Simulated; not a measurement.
## linear Cu chain: one bond drawn out

Aim: how does the conductance of a linear Cu chain fall as one bond is opened?

Program: an electronic-structure code. Level of theory: DFT PBEsol, plane waves, PAW; relaxation of a chain's period, in the first sound run; inputs show where later runs differ. Results are calculated unless marked as measured.

This is a report of a sequence of runs, with most program output left out.

## Step 1: The starting structure

The cell holds 1 atom: 1 Cu. Cell: a = 7.500 Å, b = 7.500 Å, c = 2.455 Å, α = 90.0°, β = 90.0°, γ = 90.0°. Vacuum lies along a and b. The structure's axis is c.

## Step 2: Relaxation of atoms and period

Band widths follow the bond lengths, so the chain is relaxed first. The atoms and the third cell vector are free; the box across stays fixed as vacuum. Moments are seeded so that a magnetic state can form if it lies lower. A Fermi-Dirac smearing is set since the result may be a metal. The pressure printed is a third of the stress's trace over the whole box, vacuum included; only the stress along the axis is relaxed.

Contents of input.yaml:

```yaml
crystal:
  lattice:
    - [7.5, 0.0, 0.0]
    - [0.0, 7.5, 0.0]
    - [0.0, 0.0, 2.4552]
  atoms:
    - { symbol: Cu, position: [0.5, 0.5, 0.0], spin: 0.5 }
magnetization:
  spin_polarized: true
kpoints:
  mp_grid: { grid: [1, 1, 33] }
scf:
  occupations: { method: fermi_dirac, width: 0.05 }
hamiltonian:
  xc: pbesol
relax:
  cell: { fix: [a, b, alpha, beta, gamma] }
  max_steps: 60
```

Launch:

```
> dft run input.yaml --threads 4 --pin off --max-ram 8192MiB --backend cpu --events-out ev --progress --plain --runs-dir out
```

Elapsed: 8.3 s, on 4 threads of Arm Neoverse V1, shared host; peak memory 0.44 GiB.

The steps of the relaxation:

| step | energy less that of the first step (eV) | largest force component (eV/Å) | pressure (GPa) | volume (Å³) |
| --- | --- | --- | --- | --- |
| 1 | 0.0000 | 0.0000 | -0.84 | 138.10 |
| 2 | -0.0512 | 0.0000 | -0.65 | 134.15 |
| 3 | -0.0950 | 0.0000 | -0.10 | 127.34 |
| 4 | -0.0951 | 0.0000 | -0.05 | 126.86 |
| 5* | -0.0942 | 0.0000 | -0.05 | 126.86 |

Relaxation steps marked * repeat the geometry before them on a plane-wave basis chosen anew for their cell, so energy and pressure can jump there.

| cell as run | before | after | change |
| --- | --- | --- | --- |
| c (Å) | 2.455 | 2.255 | -8.1 % |

The relaxed structure:

```
Cu
1.0
     7.50000    0.00000    0.00000
     0.00000    7.50000    0.00000
     0.00000    0.00000    2.25529
Cu
1
Direct
  0.50000 0.50000 0.00000
```

Numbers from this step:

| Quantity | Value |
| --- | --- |
| energy at zero smearing | -6586.3822 eV |
| cell length along the wire | 2.255 Å |

The cell's length comes to 2.255 Å with no moment.

## Step 3: The perfect wire

This step: DFT PBEsol, plane waves, PAW; channels and complex bands of a perfect chain.

At the relaxed period the Bloch states of the perfect chain are found at each energy: those that move forward count the open channels, and those that decay describe how a disturbance dies away inside the wire itself. An energy step of 0.035 eV is under the 0.039 eV that the program asks for its thermal average at 300 K.

input.yaml, the sections that differ from step 2:

```yaml
crystal:
  lattice:
    - [7.5, 0.0, 0.0]
    - [0.0, 7.5, 0.0]
    - [0.0, 0.0, 2.2552922329]
  atoms:
    - { symbol: Cu, position: [0.5, 0.5, 0.0] }
kpoints:
  mp_grid: { grid: [1, 1, 36] }
output:
  transmission:
    e_range: [-2, 2]
    de: 0.035
    kmesh: [1, 1]
    reduced_basis: true
    leads: [[0, 0]]
# scf, hamiltonian: as in step 2
# magnetization: removed
# relax: removed
```

The job ended after 7.7 s (4 threads; peak memory 0.46 GiB; 26 s of CPU time).

This step gave:

```
energy at zero smearing                                  : -6586.3837 eV
channels at the energy nearest the Fermi level, one spin : 1
conductance of the lead as this run defines it           : 1.110 G₀
band gap                                                 : 0 eV
```

Open channels of the lead, one spin against energy, zero at the Fermi level:

| energy (eV) | open channels of the lead, one spin |
| --- | --- |
| -2.000 | 1 |
| -1.895 | 1 |
| -1.790 | 3 |
| -1.685 | 3 |
| -1.615 | 3 |
| -1.510 | 3 |
| -1.405 | 3 |
| -1.300 | 3 |
| -1.195 | 3 |
| -1.090 | 4 |
| -0.985 | 4 |
| -0.915 | 6 |
| -0.810 | 6 |
| -0.705 | 6 |
| -0.600 | 6 |
| -0.495 | 4 |
| -0.390 | 4 |
| -0.285 | 4 |
| -0.215 | 4 |
| -0.110 | 3 |
| -0.005 | 1 |
| 0.100 | 1 |
| 0.205 | 1 |
| 0.310 | 1 |
| 0.415 | 1 |
| 0.485 | 1 |
| 0.590 | 1 |
| 0.695 | 1 |
| 0.800 | 1 |
| 0.905 | 1 |
| 1.010 | 1 |
| 1.115 | 1 |
| 1.185 | 1 |
| 1.290 | 1 |
| 1.395 | 1 |
| 1.500 | 1 |
| 1.605 | 1 |
| 1.710 | 1 |
| 1.815 | 1 |
| 1.885 | 1 |

The slowest values at each energy, most degenerate partners merged, listed up to 1.5 1/Å. Table of Im kz of the slowest decaying states by energy, zero at the Fermi level:

| energy (eV) | decay 1 (Å⁻¹) | decay 2 (Å⁻¹) | decay 3 (Å⁻¹) | decay 4 (Å⁻¹) |
| --- | --- | --- | --- | --- |
| -2.000 | 0.270 | 0.649 | 1.10 | 1.11 |
| -1.790 | 0.567 | 1.02 | 1.03 | 1.35 |
| -1.615 | 0.485 | 0.939 | 0.946 | 1.33 |
| -1.405 | 0.357 | 0.817 | 0.824 | 1.32 |
| -1.195 | 0.127 | 0.643 | 0.649 | 1.30 |
| -0.985 | 0.308 | 0.316 | 1.28 | 1.28 |
| -0.810 | 1.26 | 1.27 | 1.42 | - |
| -0.600 | 1.24 | 1.25 | 1.39 | - |
| -0.390 | 0.473 | 0.474 | 1.21 | 1.23 |
| -0.215 | 0.692 | 0.692 | 1.19 | 1.22 |
| -0.005 | 0.134 | 0.237 | 0.856 | 0.856 |
| 0.205 | 0.254 | 0.380 | 0.975 | 0.975 |
| 0.415 | 0.319 | 0.478 | 1.07 | 1.07 |
| 0.590 | 0.355 | 0.544 | 1.09 | 1.13 |
| 0.800 | 0.384 | 0.610 | 1.06 | 1.15 |
| 1.010 | 0.401 | 0.667 | 1.04 | 1.14 |
| 1.185 | 0.409 | 0.708 | 1.01 | 1.13 |
| 1.395 | 0.410 | 0.753 | 0.983 | 1.11 |
| 1.605 | 0.405 | 0.792 | 0.953 | 1.10 |
| 1.815 | 0.392 | 0.828 | 0.921 | 1.09 |

By hand: the program gives 1.5287 × 10^14 S/m² over the cell's cross-section of 56.25 Å² = 5.625 × 10^-19 m², so one cell conducts 8.599 × 10^-5 S. Divided by G0 = 2e²/h = 7.748 × 10^-5 S this is 1.11 G0, a resistance of 11.6 kΩ.

At the computed energy nearest the Fermi level there are 1 channel a spin, and the thermal average gives 1.11 G₀.

## Step 4: Transmission between the leads, stretch of the bond -0.2 Å, k-mesh 1×1×5

This step: DFT PBEsol, plane waves, PAW; transmission of a junction in a chain.

System of this step: linear Cu chain. The cell holds 12 atoms: 12 Cu. Its edges and angles: a = 7.500 Å, b = 7.500 Å, c = 26.864 Å, α = 90.0°, β = 90.0°, γ = 90.0°. Vacuum lies along a and b. The structure's axis is c.

The cell is now read as a scatterer between two semi-infinite leads, named by two sites one period apart. The scattering states in its self-consistent potential are matched to the leads' states at each energy. One point across is taken, as for a wire in vacuum.

Contents of input.yaml:

```yaml
crystal:
  lattice:
    - [7.5, 0.0, 0.0]
    - [0.0, 7.5, 0.0]
    - [0.0, 0.0, 26.8635067948]
  atoms:
    - { symbol: Cu, position: [0.5, 0.5, 0.0] }
    - { symbol: Cu, position: [0.5, 0.5, 0.083953754] }
    - { symbol: Cu, position: [0.5, 0.5, 0.167907507] }
    - { symbol: Cu, position: [0.5, 0.5, 0.251861261] }
    - { symbol: Cu, position: [0.5, 0.5, 0.335815015] }
    - { symbol: Cu, position: [0.5, 0.5, 0.419768768] }
    - { symbol: Cu, position: [0.5, 0.5, 0.496277478] }
    - { symbol: Cu, position: [0.5, 0.5, 0.580231232] }
    - { symbol: Cu, position: [0.5, 0.5, 0.664184985] }
    - { symbol: Cu, position: [0.5, 0.5, 0.748138739] }
    - { symbol: Cu, position: [0.5, 0.5, 0.832092493] }
    - { symbol: Cu, position: [0.5, 0.5, 0.916046246] }
kpoints:
  mp_grid: { grid: [1, 1, 5] }
scf:
  occupations: { method: fermi_dirac, width: 0.05 }
hamiltonian:
  xc: pbesol
output:
  transmission:
    e_range: [-2, 2]
    de: 0.035
    kmesh: [1, 1]
    reduced_basis: true
    leads: [[11, 0]]
  dos: { projected: true, e_range: [-4, 3] }
  write_potential: true
  write_density: true
  volumetric_format: npy
```

The job ended after 46 s (4 threads; peak memory 2.9 GiB).

This step gave:

```
energy at zero smearing                                      : -79036.4230 eV
transmission at the energy nearest the Fermi level, one spin : 0.9942
step of the lead's Hamiltonian                               : 0.2 meV
conductance of the lead as this run defines it               : 1.133 G₀
conductance of the junction                                  : 1.125 G₀
```

Table of transmission, one spin by energy, zero at the Fermi level:

| energy (eV) | transmission, one spin |
| --- | --- |
| -2.000 | 0.929 |
| -1.895 | 0.931 |
| -1.790 | 1.67 |
| -1.685 | 2.11 |
| -1.615 | 2.27 |
| -1.510 | 2.43 |
| -1.405 | 2.52 |
| -1.370 | 2.52 |
| -1.300 | 2.41 |
| -1.195 | 2.73 |
| -1.090 | 3.19 |
| -0.985 | 3.45 |
| -0.915 | 4.23 |
| -0.810 | 5.49 |
| -0.705 | 5.69 |
| -0.670 | 5.70 |
| -0.600 | 5.07 |
| -0.495 | 3.79 |
| -0.390 | 3.83 |
| -0.285 | 3.86 |
| -0.215 | 3.89 |
| -0.110 | 2.97 |
| -0.005 | 0.994 |
| 0.100 | 0.995 |
| 0.205 | 0.996 |
| 0.310 | 0.997 |
| 0.415 | 0.997 |
| 0.485 | 0.998 |
| 0.590 | 0.998 |
| 0.695 | 0.998 |
| 0.800 | 0.998 |
| 0.905 | 0.999 |
| 1.010 | 0.999 |
| 1.115 | 0.999 |
| 1.185 | 0.999 |
| 1.290 | 0.999 |
| 1.395 | 0.999 |
| 1.500 | 1.000 |
| 1.605 | 1.000 |
| 1.710 | 1.000 |
| 1.815 | 1.000 |
| 1.885 | 1.000 |

The open channels of the lead, one spin by energy, zero at the Fermi level:

energy (eV), open channels of the lead, one spin and a bar from the least value:
```
   -2.000       1.00 
   -1.895       1.00 
   -1.790       3.00 ############
   -1.685       3.00 ############
   -1.615       3.00 ############
   -1.510       3.00 ############
   -1.405       3.00 ############
   -1.300       3.00 ############
   -1.195       3.00 ############
   -1.090       4.00 ##################
   -0.985       4.00 ##################
   -0.915       6.00 ##############################
   -0.810       6.00 ##############################
   -0.705       6.00 ##############################
   -0.600       6.00 ##############################
   -0.495       4.00 ##################
   -0.390       4.00 ##################
   -0.285       4.00 ##################
   -0.215       4.00 ##################
   -0.110       3.00 ############
   -0.005       1.00 
    0.100       1.00 
    0.205       1.00 
    0.310       1.00 
    0.415       1.00 
    0.485       1.00 
    0.590       1.00 
    0.695       1.00 
    0.800       1.00 
    0.905       1.00 
    1.010       1.00 
    1.115       1.00 
    1.185       1.00 
    1.290       1.00 
    1.395       1.00 
    1.500       1.00 
    1.605       1.00 
    1.710       1.00 
    1.815       1.00 
    1.885       1.00
```

Projected DOS an atom over height of the atomic layer and energy from the Fermi level. Layers: Cu Cu Cu Cu Cu Cu Cu Cu Cu Cu Cu Cu (hydrogen named only where alone); broadened by a Gaussian of 0.15 eV, since few k-points sample the long cell.

Ten even steps from '0' (0.0 states/eV) to '9' (9.7 states/eV), each cell a mean:
```
000000000000
000000000000
000000000000
000000000000
000000000000
111111111111
333333333333
556654456655
999996699999
888897798888
444457754444
222233332222
323321123323
222211112222
000014410000
000001100000
000000000000
000000000000
000000000000
000000000000
000001100000
000000000000
```
Columns: height of the atomic layer (Å) from 4.5e-9 to 24.6; rows upwards: energy from the Fermi level (eV) from -3.98 to 1.47.

By hand: the program gives 1.5495 × 10^14 S/m² over the cell's cross-section of 56.25 Å² = 5.625 × 10^-19 m², so one cell conducts 8.716 × 10^-5 S. Divided by G0 = 2e²/h = 7.748 × 10^-5 S this is 1.12 G0, a resistance of 11.5 kΩ.

The conductance is 1.12 G₀, with 1 channel a spin open in the lead. The lead alone conducts 1.13 G₀, not 1, since a band edge lies within the thermal window. The lead's Hamiltonian steps by 0.2 meV, which the program lets pass, though it counts in the error estimate. The largest term of the program's error estimate is 33 %.

## Step 5: Transmission between the leads, stretch of the bond 0.3 Å, k-mesh 1×1×5

The bond is now opened by 0.3 Å, the other bonds kept.

The cell differs from the one that the last finished run ended in (c 26.864 → 27.364 Å).

input.yaml, the sections that differ from step 4:

```yaml
crystal:
  lattice:
    - [7.5, 0.0, 0.0]
    - [0.0, 7.5, 0.0]
    - [0.0, 0.0, 27.3635067948]
  atoms:
    - { symbol: Cu, position: [0.5, 0.5, 0.0] }
    - { symbol: Cu, position: [0.5, 0.5, 0.082419708] }
    - { symbol: Cu, position: [0.5, 0.5, 0.164839415] }
    - { symbol: Cu, position: [0.5, 0.5, 0.247259123] }
    - { symbol: Cu, position: [0.5, 0.5, 0.329678831] }
    - { symbol: Cu, position: [0.5, 0.5, 0.412098539] }
    - { symbol: Cu, position: [0.5, 0.5, 0.505481754] }
    - { symbol: Cu, position: [0.5, 0.5, 0.587901461] }
    - { symbol: Cu, position: [0.5, 0.5, 0.670321169] }
    - { symbol: Cu, position: [0.5, 0.5, 0.752740877] }
    - { symbol: Cu, position: [0.5, 0.5, 0.835160585] }
    - { symbol: Cu, position: [0.5, 0.5, 0.917580292] }
# kpoints, scf, hamiltonian, output: as in step 4
```

Run time: 51 s. Hardware: 4 threads; peak memory 2.9 GiB; 3.1 min of CPU time.

This step gave:

```yaml
energy_at_zero_smearing: -79036.4284 eV
transmission_at_the_energy_nearest_the_fermi_level_one_spin: 0.9793
conductance_of_the_lead_as_this_run_defines_it: 1.120 G₀
conductance_of_the_junction: 1.090 G₀
```

Table of transmission, one spin by energy, zero at the Fermi level:

| energy (eV) | transmission, one spin |
| --- | --- |
| -2.000 | 0.844 |
| -1.895 | 0.857 |
| -1.790 | 0.946 |
| -1.685 | 1.11 |
| -1.615 | 1.24 |
| -1.510 | 1.46 |
| -1.405 | 1.67 |
| -1.300 | 1.87 |
| -1.195 | 2.04 |
| -1.090 | 2.28 |
| -0.985 | 2.56 |
| -0.915 | 2.72 |
| -0.810 | 3.12 |
| -0.705 | 3.87 |
| -0.600 | 4.31 |
| -0.530 | 4.90 |
| -0.495 | 3.31 |
| -0.390 | 3.42 |
| -0.285 | 3.55 |
| -0.215 | 3.66 |
| -0.145 | 3.79 |
| -0.110 | 2.87 |
| -0.005 | 0.979 |
| 0.100 | 0.982 |
| 0.205 | 0.984 |
| 0.310 | 0.985 |
| 0.415 | 0.986 |
| 0.485 | 0.987 |
| 0.590 | 0.988 |
| 0.695 | 0.989 |
| 0.800 | 0.989 |
| 0.905 | 0.990 |
| 1.010 | 0.991 |
| 1.115 | 0.991 |
| 1.185 | 0.992 |
| 1.290 | 0.992 |
| 1.395 | 0.993 |
| 1.500 | 0.994 |
| 1.605 | 0.994 |
| 1.710 | 0.995 |
| 1.815 | 0.996 |
| 1.885 | 0.996 |

Projected DOS an atom over height of the atomic layer and energy from the Fermi level. Layers: Cu Cu Cu Cu Cu Cu Cu Cu Cu Cu Cu Cu (hydrogen named only where alone); broadened by a Gaussian of 0.15 eV, since few k-points sample the long cell.

Values in states/eV, 22 rows by 12 columns, each cell a mean:
```
 0.2  0.2  0.2  0.2  0.2  0.2  0.2  0.2  0.2  0.2  0.2  0.2
 0.2  0.2  0.2  0.2  0.2  0.2  0.2  0.2  0.2  0.2  0.2  0.2
 0.2  0.2  0.2  0.2  0.2  0.2  0.2  0.2  0.2  0.2  0.2  0.2
 0.3  0.2  0.3  0.2  0.2  0.3  0.3  0.2  0.2  0.3  0.2  0.3
 0.3  0.3  0.3  0.3  0.3  0.3  0.3  0.3  0.3  0.3  0.3  0.3
 1.1  1.1  1.1  1.2  1.1  1.1  1.1  1.1  1.2  1.1  1.1  1.1
 3.4  3.3  3.3  3.6  3.9  3.8  3.8  3.9  3.6  3.3  3.3  3.4
 5.8  5.7  5.5  5.4  6.5  8.4  8.4  6.5  5.4  5.5  5.7  5.8
 9.0  9.1  9.6  8.7  8.9 11.5 11.5  8.9  8.7  9.6  9.1  9.0
 8.7  8.6  8.7  9.0  8.1  7.3  7.3  8.1  9.0  8.7  8.6  8.7
 4.6  4.7  4.3  4.9  3.6  3.8  3.8  3.6  4.9  4.3  4.7  4.6
 2.5  2.5  2.7  2.1  2.8  2.8  2.8  2.8  2.1  2.7  2.5  2.5
 3.0  3.1  2.8  3.2  3.7  2.0  2.0  3.7  3.2  2.8  3.1  3.0
 2.6  2.6  2.6  2.8  2.0  1.0  1.0  2.0  2.8  2.6  2.6  2.6
 0.7  0.6  0.8  0.6  0.5  0.5  0.5  0.5  0.6  0.8  0.6  0.7
 0.4  0.3  0.5  0.2  0.3  0.5  0.5  0.3  0.2  0.5  0.3  0.4
 0.3  0.6  0.4  0.2  0.6  0.5  0.5  0.6  0.2  0.4  0.6  0.3
 0.5  0.5  0.3  0.4  0.7  0.5  0.5  0.7  0.4  0.3  0.5  0.5
 0.6  0.5  0.5  0.8  0.9  0.5  0.5  0.9  0.8  0.5  0.5  0.6
 0.7  0.8  1.0  0.9  0.7  0.3  0.3  0.7  0.9  1.0  0.8  0.7
 0.5  0.5  0.4  0.3  0.2  0.1  0.1  0.2  0.3  0.4  0.5  0.5
 0.0  0.0  0.0  0.0  0.0  0.0  0.0  0.0  0.0  0.0  0.0  0.0
```
Columns: height of the atomic layer (Å) from 4.6e-9 to 25.1 (not evenly spaced); rows upwards: energy from the Fermi level (eV) from -3.98 to 1.47.

The conductance is 1.09 G₀, with 1 channel a spin open in the lead. The conductance is 0.97 times that of the last run that gave one. The lead's Hamiltonian steps by 0.2 meV, which the program lets pass, though it counts in the error estimate. The largest term of the program's error estimate is 33 %.

## Step 6: Transmission between the leads, stretch of the bond 0.7 Å, k-mesh 1×1×5

The bond is now opened by 0.7 Å, the other bonds kept.

The cell differs from the one that the last finished run ended in (c 27.364 → 27.764 Å).

input.yaml, the sections that differ from step 5:

```yaml
crystal:
  lattice:
    - [7.5, 0.0, 0.0]
    - [0.0, 7.5, 0.0]
    - [0.0, 0.0, 27.7635067948]
  atoms:
    - { symbol: Cu, position: [0.5, 0.5, 0.0] }
    - { symbol: Cu, position: [0.5, 0.5, 0.081232254] }
    - { symbol: Cu, position: [0.5, 0.5, 0.162464508] }
    - { symbol: Cu, position: [0.5, 0.5, 0.243696762] }
    - { symbol: Cu, position: [0.5, 0.5, 0.324929016] }
    - { symbol: Cu, position: [0.5, 0.5, 0.406161269] }
    - { symbol: Cu, position: [0.5, 0.5, 0.512606477] }
    - { symbol: Cu, position: [0.5, 0.5, 0.593838731] }
    - { symbol: Cu, position: [0.5, 0.5, 0.675070984] }
    - { symbol: Cu, position: [0.5, 0.5, 0.756303238] }
    - { symbol: Cu, position: [0.5, 0.5, 0.837535492] }
    - { symbol: Cu, position: [0.5, 0.5, 0.918767746] }
# kpoints, scf, hamiltonian, output: as in step 5
```

It took 53 s on 4 threads; peak memory 3 GiB; 3.2 min of CPU time.

Transmission, one spin against energy, zero at the Fermi level:

| energy (eV) | transmission, one spin |
| --- | --- |
| -2.000 | 0.417 |
| -1.790 | 0.479 |
| -1.615 | 0.540 |
| -1.405 | 0.646 |
| -1.195 | 0.807 |
| -0.985 | 1.04 |
| -0.810 | 1.27 |
| -0.600 | 1.73 |
| -0.390 | 1.81 |
| -0.215 | 2.31 |
| -0.145 | 2.72 |
| -0.005 | 0.870 |
| 0.205 | 0.888 |
| 0.415 | 0.896 |
| 0.590 | 0.902 |
| 0.800 | 0.910 |
| 1.010 | 0.919 |
| 1.185 | 0.927 |
| 1.395 | 0.936 |
| 1.605 | 0.945 |
| 1.815 | 0.954 |

The conductance is 0.932 G₀, with 1 channel a spin open in the lead. The conductance is 0.86 times that of the last run that gave one. The lead's Hamiltonian steps by 0.4 meV, which the program lets pass, though it counts in the error estimate. The largest term of the program's error estimate is 23 %.

## Step 7: Transmission between the leads, stretch of the bond 1.2 Å, k-mesh 1×1×5

The bond is now opened by 1.2 Å, the other bonds kept.

The cell differs from the one that the last finished run ended in (c 27.764 → 28.264 Å).

input.yaml, the sections that differ from step 6:

```yaml
crystal:
  lattice:
    - [7.5, 0.0, 0.0]
    - [0.0, 7.5, 0.0]
    - [0.0, 0.0, 28.2635067948]
  atoms:
    - { symbol: Cu, position: [0.5, 0.5, 0.0] }
    - { symbol: Cu, position: [0.5, 0.5, 0.079795202] }
    - { symbol: Cu, position: [0.5, 0.5, 0.159590404] }
    - { symbol: Cu, position: [0.5, 0.5, 0.239385606] }
    - { symbol: Cu, position: [0.5, 0.5, 0.319180808] }
    - { symbol: Cu, position: [0.5, 0.5, 0.39897601] }
    - { symbol: Cu, position: [0.5, 0.5, 0.521228788] }
    - { symbol: Cu, position: [0.5, 0.5, 0.60102399] }
    - { symbol: Cu, position: [0.5, 0.5, 0.680819192] }
    - { symbol: Cu, position: [0.5, 0.5, 0.760614394] }
    - { symbol: Cu, position: [0.5, 0.5, 0.840409596] }
    - { symbol: Cu, position: [0.5, 0.5, 0.920204798] }
# kpoints, scf, hamiltonian, output: as in step 6
```

It took 52 s on 4 threads; peak memory 3 GiB; 3.2 min of CPU time.

Transmission, one spin against energy, zero at the Fermi level:

| energy (eV) | transmission, one spin |
| --- | --- |
| -2.000 | 0.127 |
| -1.895 | 0.142 |
| -1.790 | 0.159 |
| -1.685 | 0.175 |
| -1.615 | 0.186 |
| -1.510 | 0.202 |
| -1.405 | 0.219 |
| -1.300 | 0.239 |
| -1.195 | 0.263 |
| -1.090 | 0.304 |
| -0.985 | 0.339 |
| -0.915 | 0.374 |
| -0.810 | 0.454 |
| -0.705 | 0.565 |
| -0.600 | 0.672 |
| -0.495 | 0.706 |
| -0.390 | 0.787 |
| -0.285 | 0.899 |
| -0.215 | 1.02 |
| -0.145 | 1.29 |
| -0.110 | 1.01 |
| -0.005 | 0.613 |
| 0.100 | 0.625 |
| 0.205 | 0.634 |
| 0.310 | 0.641 |
| 0.415 | 0.648 |
| 0.485 | 0.652 |
| 0.590 | 0.660 |
| 0.695 | 0.669 |
| 0.800 | 0.679 |
| 0.905 | 0.690 |
| 1.010 | 0.701 |
| 1.115 | 0.714 |
| 1.185 | 0.722 |
| 1.290 | 0.735 |
| 1.395 | 0.749 |
| 1.500 | 0.763 |
| 1.605 | 0.777 |
| 1.710 | 0.792 |
| 1.815 | 0.806 |
| 1.885 | 0.816 |

The conductance is 0.631 G₀, with 1 channel a spin open in the lead. The conductance is 0.68 times that of the last run that gave one. The lead's Hamiltonian steps by 1.6 meV, which the program lets pass, though it counts in the error estimate. The largest term of the program's error estimate is 10 %.

(Continued in part 2 of 3.)

[Logs are printed without paths, hosts, clocks, repeated set-up lines and the standing remarks that a program may print on its own settings, such as how far it seeks lower states.]

[Hosts, paths, dates, database ids (printed as entryN), source tags and the programs' standing remarks are cut or masked in the printed files.]
